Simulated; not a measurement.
# Stretching the Ni chain started as a zigzag

Does stretching change the magnetism or the channel count of the Ni chain started as a zigzag?

Calculated with an electronic-structure code; DFT PBE, plane waves, PAW; relaxation of a chain's period, in the first sound run; inputs show where later runs differ.

## Step 1: The starting structure

The cell holds 2 atoms: 2 Ni. Cell: a = 9.000 Å, b = 7.500 Å, c = 4.160 Å, α = 90.0°, β = 90.0°, γ = 90.0°. Vacuum lies along a and b. The structure's axis is c.

## Step 2: The relaxed wire

Band widths follow the bond lengths, so the chain is relaxed first. The atoms and the third cell vector are free; the box across stays fixed as vacuum. Moments are seeded so that a magnetic state can form if it lies lower. A Fermi-Dirac smearing is set since the result may be a metal. The pressure printed is a third of the stress's trace over the whole box, vacuum included; only the stress along the axis is relaxed.

input.yaml

```yaml
crystal:
  lattice:
    - [9.0, 0.0, 0.0]
    - [0.0, 7.5, 0.0]
    - [0.0, 0.0, 4.1604490576]
  atoms:
    - { symbol: Ni, position: [0.438551389, 0.5, 0.0], spin: 1.0 }
    - { symbol: Ni, position: [0.561448611, 0.5, 0.5], spin: 1.0 }
magnetization:
  spin_polarized: true
kpoints:
  mp_grid: { grid: [1, 1, 20] }
scf:
  occupations: { method: fermi_dirac, width: 0.05 }
hamiltonian:
  xc: pbe
relax:
  cell: { fix: [a, b, alpha, beta, gamma] }
  max_steps: 60
```

Launch:

```console
> dft run input.yaml --threads 4 --pin off --max-ram 8192MiB --backend cpu --events-out ev --progress --plain --runs-dir out
```

Numbers of over 12 decimals in the logs are rounded to 6 here.

What it wrote:

```text
Engine: dft, aarch64-unknown-linux-gnu
Pseudopotentials: kind: paw
Pseudopotential: Ni, paw, valence charge 18, recommended cutoff 420 eV (normal), Ni.paw
Functional definition: PBE
  parameter kappa = 0.804
  parameter beta = 0.066725
  exchange = pbe_x(kappa = kappa, mu = beta*pi^2/3)
  correlation = pbe_c(beta = beta)
Crystal: 2 atoms, lattice volume = 280.830 Å³
Basis set: ecut = 420 eV, 5475 PW (Γ), exchange–correlation on 128×108×60 points (8 copies of the dense FFT grid, shifted against one another)
Bands: 23, of which v1, the nominal top of the filled ones, is band 18 counted from 1 (17 counted from 0)
Symmetry: 8 space group operations
Space group: Pmma (ITA 51), of the structure as read, at distance tolerance 6.5e-5 Å
Magnetic group: BNS 51.289 (UNI 387), of the structure as read, at distance tolerance 6.5e-5 Å
k-points: 11 of 20
Non-local potential: Ni, projectors of the file, l = 0: 3, l = 1: 2, l = 2: 3, l = 3: 1
PAW form: soft (Blöchl's): semilocal exchange-correlation on the pseudo side does not see the compensation charge
PAW one-centre angular grid: Ni, 590 points (default); XC on 64 Gauss nodes
Initial density: superposition of atomic densities (neutral atoms: chi_scale 0, normalization atom)
Starting moments: Σ|m| = 2 μB on 2 of 2 sites
Initial wavefunctions: pseudopotential atomic-orbital guess
Functional: x = pbe(κ = 0.804, μ = 0.219515), c = pbe(β = 0.066725)
SCF iter   1: F=—  HF=-11671.878207 eV  |F-HF|=—  |Δ(HF+E_count)|=         —  Δρ=2.96e-2 (↑2.96e-2 ↓1.61e-2)  dr2=5.06e0  dr2_m=1.91e-1  M=2.148 μB ∫|m|=2.237 μB  β_m=0.30  ethr=3.10e-3  ⟨swp⟩=6.2  Hψ=2500  notcnv=0
Mixer restart at iter 1: flushing history
preconditioner: auto → LDOS  [metal: Δε(μ)=0.005 eV  Ē_g=4.006 eV  σ=0.050 eV  W_gap=0.02  n_scr=38 (ndim 8)  ℏωp=9.9 eV  f_vac=0.721  D(μ)=9.67/eV (n_scr^D=72)]
spin=Collinear: LDOS preconditioning applied to the charge; magnetization (m = ρ↑ − ρ↓) channel mixes plain (no charge-response kernel on spin).
SCF iter   2: F=—  HF=-11672.536914 eV  |F-HF|=—  |Δ(HF+E_count)|=   6.59e-1  Δρ=1.60e-2 (↑1.60e-2 ↓8.02e-3)  dr2=1.40e0  dr2_m=1.43e-1  M=2.208 μB ∫|m|=2.327 μB  β_m=0.48  ethr=3.10e-3  ⟨swp⟩=3.0  Hψ=1072  notcnv=0
SCF iter   3: F=—  HF=-11673.761362 eV  |F-HF|=—  |Δ(HF+E_count)|=    1.22e0  Δρ=5.08e-3 (↑5.08e-3 ↓4.60e-3)  dr2=1.52e-1  dr2_m=1.34e-2  M=2.120 μB ∫|m|=2.323 μB  β_m=0.55  ethr=3.10e-3  ⟨swp⟩=3.1  Hψ=950  notcnv=0
SCF iter   4: F=—  HF=-11674.094295 eV  |F-HF|=—  |Δ(HF+E_count)|=         —  Δρ=2.50e-3 (↑1.32e-3 ↓2.50e-3)  dr2=6.91e-3  dr2_m=4.95e-3  M=2.096 μB ∫|m|=2.333 μB  β_m=0.55  ethr=4.22e-4  ⟨swp⟩=3.0  Hψ=1000  notcnv=0
Mixer restart at iter 4: flushing history
SCF iter   5: F=—  HF=-11674.125757 eV  |F-HF|=—  |Δ(HF+E_count)|=   3.15e-2  Δρ=2.10e-3 (↑5.80e-4 ↓2.10e-3)  dr2=3.47e-3  dr2_m=3.62e-3  M=2.073 μB ∫|m|=2.313 μB  β_m=0.77  ethr=1.92e-5  ⟨swp⟩=2.5  Hψ=961  notcnv=0
SCF iter   6: F=—  HF=-11674.142856 eV  |F-HF|=—  |Δ(HF+E_count)|=   1.71e-2  Δρ=1.08e-3 (↑9.25e-4 ↓1.08e-3)  dr2=1.91e-3  dr2_m=1.29e-3  M=2.058 μB ∫|m|=2.309 μB  β_m=0.89  ethr=9.64e-6  ⟨swp⟩=2.5  Hψ=936  notcnv=0
SCF iter   7: F=—  HF=-11674.145572 eV  |F-HF|=—  |Δ(HF+E_count)|=   2.72e-3  Δρ=8.02e-4 (↑1.74e-4 ↓8.02e-4)  dr2=1.06e-3  dr2_m=4.69e-4  M=2.017 μB ∫|m|=2.281 μB  β_m=0.92  ethr=5.30e-6  ⟨swp⟩=2.5  Hψ=939  notcnv=0
SCF iter   8: F=—  HF=-11674.145332 eV  |F-HF|=—  |Δ(HF+E_count)|=   2.40e-4  Δρ=1.70e-4 (↑1.43e-4 ↓1.70e-4)  dr2=1.57e-4  dr2_m=5.91e-6  M=2.020 μB ∫|m|=2.284 μB  β_m=0.88  ethr=2.94e-6  ⟨swp⟩=2.1  Hψ=818  notcnv=0
SCF iter   9: F=—  HF=-11674.145280 eV  |F-HF|=—  |Δ(HF+E_count)|=   5.13e-5  Δρ=6.26e-5 (↑3.93e-5 ↓6.26e-5)  dr2=1.63e-6  dr2_m=4.82e-6  M=2.023 μB ∫|m|=2.286 μB  β_m=0.94  ethr=4.37e-7  ⟨swp⟩=2.0  Hψ=783  notcnv=0
SCF iter  10: F=—  HF=-11674.145279 eV  |F-HF|=—  |Δ(HF+E_count)|=   7.30e-7  Δρ=4.23e-5 (↑8.77e-6 ↓4.23e-5)  dr2=2.13e-6  dr2_m=1.35e-6  M=2.024 μB ∫|m|=2.287 μB  β_m=0.97  ethr=4.53e-9  ⟨swp⟩=2.0  Hψ=878  notcnv=0
SCF iter  11: F=—  HF=-11674.145281 eV  |F-HF|=—  |Δ(HF+E_count)|=   1.39e-6  Δρ=1.53e-5 (↑5.40e-6 ↓1.53e-5)  dr2=2.41e-7  dr2_m=2.43e-7  M=2.024 μB ∫|m|=2.287 μB  β_m=0.95  ethr=4.53e-9  ⟨swp⟩=2.4  Hψ=860  notcnv=0
SCF iter  12: F=—  HF=-11674.145281 eV  |F-HF|=—  |Δ(HF+E_count)|=   5.23e-8  Δρ=6.56e-6 (↑1.88e-6 ↓6.56e-6)  dr2=4.88e-8  dr2_m=4.06e-8  M=2.024 μB ∫|m|=2.287 μB  β_m=0.97  ethr=6.68e-10  ⟨swp⟩=2.0  Hψ=667  notcnv=0
SCF iter  13: F=-11674.145281 eV  HF=-11674.145281 eV  |F-HF|=5.06e-10  |Δ(HF+E_count)|=   1.26e-8  Δρ=9.75e-7 (↑8.83e-7 ↓9.75e-7)  dr2=3.65e-10  dr2_m=1.88e-9  M=2.024 μB ∫|m|=2.287 μB  ethr=1.36e-10  ⟨swp⟩=2.0  Hψ=1539  notcnv=0
SCF 1 converged in 13 iterations: F = -11674.145281 eV  dr2 = 3.65e-10
  greatest PAW one-centre occupation: 1.002 electrons in one spin orbital (limit 2), on the Ni atom at site 1 (counted from 0), in its partial waves of l = 1
relax step   1: F+E_penalty+E_count = -11674.14528091 eV  Δ(F+E_penalty+E_count) = +0.000e0 eV  max|allowed force component| = 7.395e-1 eV/Å  Δτ_max = 0.0000 Å  P = -1.166 GPa  Ω = 280.830 Å³  fix = [a, b, alpha, beta, gamma]  reactions: a -0.499, b -0.109 GPa  (13 SCF iters, dr2 threshold 1.00e-7 eV, accepted)
Crystal: 2 atoms, lattice volume = 268.873 Å³
Basis set: ecut = 420 eV, 5275 PW (Γ), exchange–correlation on 128×108×60 points (8 copies of the dense FFT grid, shifted against one another)
Initial density: handed on by an earlier stage of this run
Starting moments: Σ|m| = 2 μB on 2 of 2 sites; this step starts from the density that it was given
Initial wavefunctions: those handed on with the density
iter 1 solved again at ethr=4.96e-5 eV; its pass at ethr=3.10e-3 eV (dr2=1.79e-2 eV) is discarded
SCF iter   1: F=—  HF=-11674.342532 eV  |F-HF|=—  |Δ(HF+E_count)|=         —  Δρ=2.18e-3 (↑6.90e-4 ↓2.18e-3)  dr2=1.77e-2  dr2_m=2.49e-3  M=1.973 μB ∫|m|=2.241 μB  β_m=0.30  ethr=4.96e-5  ⟨swp⟩=2.0  Hψ=3223  notcnv=0
preconditioner: auto → LDOS  [metal: Δε(μ)=0.056 eV  Ē_g=4.036 eV  σ=0.050 eV  W_gap=0.27  n_scr=38 (ndim 8)  ℏωp=10.1 eV  f_vac=0.750  D(μ)=4.01/eV (n_scr^D=16)]
spin=Collinear: LDOS preconditioning applied to the charge; magnetization (m = ρ↑ − ρ↓) channel mixes plain (no charge-response kernel on spin).
SCF iter   2: F=—  HF=-11674.340887 eV  |F-HF|=—  |Δ(HF+E_count)|=   1.65e-3  Δρ=1.39e-3 (↑4.33e-4 ↓1.39e-3)  dr2=6.05e-3  dr2_m=1.16e-3  M=1.974 μB ∫|m|=2.243 μB  β_m=0.53  ethr=4.91e-5  ⟨swp⟩=2.0  Hψ=593  notcnv=0
[...]
relax step  11: F+E_penalty+E_count = -11675.37153263 eV  Δ(F+E_penalty+E_count) = -2.057e-1 eV  max|allowed force component| = 2.522e-1 eV/Å  Δτ_max = 0.0290 Å  P = -0.230 GPa  Ω = 161.486 Å³  energy of the carried Pulay correction = +5.426e-3 eV  fix = [a, b, alpha, beta, gamma]  reactions: a +0.530, b -0.118 GPa  (9 SCF iters, dr2 threshold 2.00e-7 eV, accepted)
relax step  12: F+E_penalty+E_count = -11675.31997810 eV  Δ(F+E_penalty+E_count) = +5.155e-2 eV  max|allowed force component| = 3.772e-1 eV/Å  Δτ_max = 0.0979 Å  P = +0.560 GPa  Ω = 147.977 Å³  energy of the carried Pulay correction = +6.228e-3 eV  fix = [a, b, alpha, beta, gamma]  (11 SCF iters, dr2 threshold 2.00e-7 eV, rejected (line search))
relax step  13: F+E_penalty+E_count = -11675.40212528 eV  Δ(F+E_penalty+E_count) = -3.059e-2 eV  max|allowed force component| = 5.211e-3 eV/Å  Δτ_max = 0.0361 Å  P = -0.037 GPa  Ω = 156.082 Å³  energy of the carried Pulay correction = +5.741e-3 eV  fix = [a, b, alpha, beta, gamma]  reactions: a +0.072, b -0.120 GPa  (14 SCF iters, accepted)
relax step  14: F+E_penalty+E_count = -11675.40218861 eV  Δ(F+E_penalty+E_count) = -6.332e-5 eV  max|allowed force component| = 4.778e-3 eV/Å  Δτ_max = 0.0013 Å  P = -0.005 GPa  Ω = 155.758 Å³  energy of the carried Pulay correction = +5.761e-3 eV  fix = [a, b, alpha, beta, gamma]  reactions: a +0.072, b -0.120 GPa  (7 SCF iters, dr2 threshold 1.03e-8 eV, accepted)
Basis set: ecut = 420 eV, 3025 PW (Γ), exchange–correlation on 128×108×32 points (8 copies of the dense FFT grid, shifted against one another)
Initial wavefunctions: pseudopotential atomic-orbital guess (no wavefunctions were taken with the density)
iter 1 solved again at ethr=2.54e-6 eV; its pass at ethr=3.10e-3 eV (dr2=9.16e-4 eV) is discarded
SCF iter   1: F=—  HF=-11675.398361 eV  |F-HF|=—  |Δ(HF+E_count)|=         —  Δρ=5.51e-4 (↑1.60e-4 ↓5.51e-4)  dr2=5.24e-4  dr2_m=6.46e-5  M=1.971 μB ∫|m|=2.097 μB  β_m=0.65  ethr=2.54e-6  ⟨swp⟩=3.0  Hψ=3613  notcnv=0
preconditioner: auto → LDOS  [metal: Δε(μ)=0.025 eV  Ē_g=5.248 eV  σ=0.050 eV  W_gap=0.12  n_scr=10 (ndim 8)  ℏωp=13.3 eV  f_vac=0.704  D(μ)=4.97/eV (n_scr^D=30)]
spin=Collinear: LDOS preconditioning applied to the charge; magnetization (m = ρ↑ − ρ↓) channel mixes plain (no charge-response kernel on spin).
SCF iter   2: F=—  HF=-11675.398317 eV  |F-HF|=—  |Δ(HF+E_count)|=   4.40e-5  Δρ=2.36e-4 (↑2.36e-4 ↓2.14e-4)  dr2=2.41e-4  dr2_m=5.01e-7  M=1.969 μB ∫|m|=2.095 μB  β_m=0.57  ethr=1.46e-6  ⟨swp⟩=2.5  Hψ=695  notcnv=0
SCF iter   3: F=—  HF=-11675.398279 eV  |F-HF|=—  |Δ(HF+E_count)|=   3.82e-5  Δρ=1.60e-4 (↑6.85e-5 ↓1.60e-4)  dr2=1.84e-5  dr2_m=1.38e-5  M=1.966 μB ∫|m|=2.092 μB  β_m=0.59  ethr=6.70e-7  ⟨swp⟩=2.3  Hψ=671  notcnv=0
SCF iter   4: F=—  HF=-11675.398298 eV  |F-HF|=—  |Δ(HF+E_count)|=   1.83e-5  Δρ=1.24e-4 (↑1.24e-4 ↓3.22e-5)  dr2=2.63e-5  dr2_m=3.59e-6  M=1.966 μB ∫|m|=2.092 μB  β_m=0.57  ethr=5.10e-8  ⟨swp⟩=2.0  Hψ=927  notcnv=0
SCF iter   5: F=—  HF=-11675.398298 eV  |F-HF|=—  |Δ(HF+E_count)|=   4.04e-8  Δρ=6.23e-5 (↑6.23e-5 ↓1.80e-5)  dr2=7.04e-6  dr2_m=9.95e-7  M=1.966 μB ∫|m|=2.091 μB  β_m=0.69  ethr=5.10e-8  ⟨swp⟩=1.9  Hψ=614  notcnv=0
SCF iter   6: F=—  HF=-11675.398298 eV  |F-HF|=—  |Δ(HF+E_count)|=   4.86e-7  Δρ=1.70e-5 (↑1.70e-5 ↓4.26e-6)  dr2=4.39e-7  dr2_m=8.82e-8  M=1.966 μB ∫|m|=2.091 μB  β_m=0.78  ethr=1.96e-8  ⟨swp⟩=1.8  Hψ=616  notcnv=0
SCF iter   7: F=—  HF=-11675.398298 eV  |F-HF|=—  |Δ(HF+E_count)|=   4.24e-9  Δρ=2.13e-6 (↑2.13e-6 ↓6.90e-7)  dr2=1.05e-8  dr2_m=1.80e-9  M=1.966 μB ∫|m|=2.090 μB  β_m=0.80  ethr=1.22e-9  ⟨swp⟩=1.9  Hψ=671  notcnv=0
SCF iter   8: F=—  HF=-11675.398298 eV  |F-HF|=—  |Δ(HF+E_count)|=  1.82e-10  Δρ=3.69e-7 (↑2.66e-7 ↓3.69e-7)  dr2=7.74e-11  dr2_m=1.21e-10  M=1.966 μB ∫|m|=2.090 μB  β_m=0.90  ethr=2.92e-11  ⟨swp⟩=2.0  Hψ=695  notcnv=0
SCF iter   9: F=—  HF=-11675.398299 eV  |F-HF|=—  |Δ(HF+E_count)|=   5.06e-7  Δρ=1.26e-7 (↑1.10e-7 ↓1.26e-7)  dr2=2.12e-11  dr2_m=1.26e-11  M=1.966 μB ∫|m|=2.090 μB  β_m=0.95  ethr=1.00e-12  ⟨swp⟩=3.2  Hψ=991  notcnv=0
SCF iter  10: F=-11675.398299 eV  HF=-11675.398299 eV  |F-HF|=7.82e-11  |Δ(HF+E_count)|=  6.22e-10  Δρ=2.91e-8 (↑1.98e-8 ↓2.91e-8)  dr2=2.44e-12  dr2_m=4.08e-13  M=1.966 μB ∫|m|=2.090 μB  ethr=1.00e-12  ⟨swp⟩=4.8  Hψ=2503  notcnv=0
SCF 15 converged in 10 iterations: F = -11675.398299 eV  dr2 = 2.44e-12
  greatest PAW one-centre occupation: 1.001 electrons in one spin orbital (limit 2), on the Ni atom at site 1 (counted from 0), in its partial waves of l = 1
relax step  15: F+E_penalty+E_count = -11675.39829856 eV  Δ(F+E_penalty+E_count) = +3.890e-3 eV  max|allowed force component| = 5.897e-3 eV/Å  Δτ_max = 0.0000 Å  P = -0.006 GPa  Ω = 155.758 Å³  fix = [a, b, alpha, beta, gamma]  reactions: a +0.074, b -0.124 GPa  stress off target by 3.02e-2 GPa on what of the cell is left free  SCF on the basis re-selected at this cell (its energy is not comparable with the rows above)  (10 SCF iters)
basis re-selected at this cell: Δ(F+E_penalty+E_count) = +3.890e-3 eV, ΔP = -0.002 GPa vs the last step (what re-selecting the basis moved, of the pressure what is left beyond the Pulay correction that the steps carried, after the strain that the cell walked since its last selection, with what the two solves' SCF thresholds leave and, on support functions, any second-order correction that the steps lacked; it is no measure of the basis error at this ecutwfc). The dense FFT grid was sized anew with the basis: this SCF ran on 64×54×16 points, the steps before it on 64×54×30, so part of this shift can come from that change (see relax.cell in the input reference). [rest of the remark cut]
SCF converged after 10 iterations
Magnetization: 1.9656 μB (18.9828 up, 17.0172 down)
Absolute magnetization: 2.0911 μB (∫|ρ↑−ρ↓|, with the PAW one-centre terms)
Spin contamination: 0.0229 ħ² per cell (⟨S²⟩ above its minimum at these occupations)
Per-site moments (μB) at R_I (Å): [(0.947564, 0.951025), (0.947564, 0.951025)]
Free energy (F): -11675.398299 eV
Harris-Foulkes:  -11675.398299 eV  (|F-HF|=7.82e-11)
Internal energy: -11675.356270 eV  (E = F + TS)
E sigma→0 (E₀):  -11675.377284 eV
Entropy (-TS):   -0.042028 eV (-21.014 meV/atom)
Fermi energy:    -1.392178 eV
--- Per-component energies (eV) ---
  E_band       = -1251.546430
  E_kinetic    = 562.079225
  E_local      = -18667.957355  (includes V_loc(G=0)·N_el)
  E_nonlocal   = 1283.711389
  E_hartree    = 8424.756505
  E_xc         = -163.716828
  E_vxc        = -210.472483  (∫ρ·V_xc dr)
  E_paw        = -3269.328400  (= ΣΔE_a)
  E_vpaw       = -1068.420940  (= ΣTr[D̂ρ^β])
  E_aug_tail   = 0.000959  (compensation charges beyond the density's cutoff)
  E_ewald      = 155.098233
  E_smearing   = -0.042028  (= −TS)
  E_closure    = -0.000000  (closes the sum)
  Σ components = -11675.398299   (vs F -11675.398299, Δ=0.00e0)
--- Forces (eV/Å), atoms counted from 1 ---
  atom   1  Ni    -0.00589703     0.00000000    -0.00000000
  atom   2  Ni     0.00589703    -0.00000000     0.00000000
  max |Σ_I F_I| component: 8.67e-19 eV/Å
--- Stress (GPa, compression-positive) ---
        0.073931       0.000000       0.000000
        0.000000      -0.123548      -0.000000
        0.000000      -0.000000       0.030224
  P = ⅓ Tr σ = -0.0065 GPa (-0.065 kbar)
--- Relaxed structure (14 steps of the walk, 13 accepted, 1 SCFs on fresh bases) ---
  F+E_penalty+E_count = -11675.39829856 eV   max|allowed force component| = 5.897e-3 eV/Å   (the final SCF, on the basis selected at the relaxed cell)
  cell:  # Å, volume = 155.7579 Å³
    - [9.0, 0, 0]
    - [0, 7.5, 0]
    - [0, 0, 2.307524]
  atoms:
    - { symbol: Ni, position: [0.389108, 0.5, 0] }
    - { symbol: Ni, position: [0.610892, 0.5, 0.500000] }
```

It took 42 s on 4 threads of Arm Neoverse V1, shared host; peak memory 0.6 GiB; 2.6 min of CPU time.

The steps of the relaxation:

```csv
step,energy less that of the first step (eV),largest force component (eV/Å),pressure (GPa),volume (Å³)
1,0.0000,0.7395,-1.17,280.83
2,-0.1969,0.4959,-0.91,268.87
3,-0.3241,0.5705,-0.08,255.32
4,-0.4043,0.0197,-0.15,241.28
5,-0.4098,0.1234,-0.01,236.25
6,-0.4160,0.0944,-0.02,230.98
7,-0.4217,0.0065,-0.12,217.12
8,-0.5059,0.2841,-0.40,203.44
9,-0.7374,0.2114,-0.88,189.40
10,-1.0205,0.1322,-1.17,175.36
11,-1.2263,0.2522,-0.23,161.49
12,-1.1747,0.3772,0.56,147.98
13,-1.2568,0.0052,-0.04,156.08
14,-1.2569,0.0048,0.00,155.76
15*,-1.2530,0.0059,-0.01,155.76
```

Relaxation steps marked * repeat the geometry before them on a plane-wave basis chosen anew for their cell, so energy and pressure can jump there. Relaxation step 12 was tried and not accepted.

Forces are held to the 8 operations that the run works with; a distortion that breaks them can't arise in this run.

```csv
cell as run,before,after,change
c (Å),4.160,2.308,-44.5 %
```

The atoms that moved most (Å, along periodic axes as changes of fractional coordinates times the final cell, across vacuum about the mean position):

```csv
atom,dx,dy,dz,length
Ni1,-0.445,0.000,0.000,0.445
Ni2,0.445,0.000,0.000,0.445
```

The relaxed structure:

```xyz
2
Lattice="9.0000 0.0000 0.0000 0.0000 7.5000 0.0000 0.0000 0.0000 2.3075" Properties=species:S:1:pos:R:3
Ni    3.5020    3.7500    0.0000
Ni    5.4980    3.7500    1.1538
```

This step gave:

```
energy at zero smearing    : -11675.3773 eV
total moment               : 1.966 μB
absolute moment            : 2.091 μB
cell length along the wire : 2.308 Å
```

Site moment by atom:

```csv
atom,site moment (μB)
Ni1,0.948
Ni2,0.948
```

The cell's length comes to 2.308 Å with an absolute moment of 2.09 μB a cell. That is -45 % against the start, more than a small adjustment.

(Continued in part 2 of 4.)

[Logs are printed without paths, hosts, clocks, repeated set-up lines and the standing remarks that a program may print on its own settings, such as how far it seeks lower states.]

[Hosts, paths, dates, database ids (printed as entryN), source tags and the programs' standing remarks are cut or masked in the printed files.]
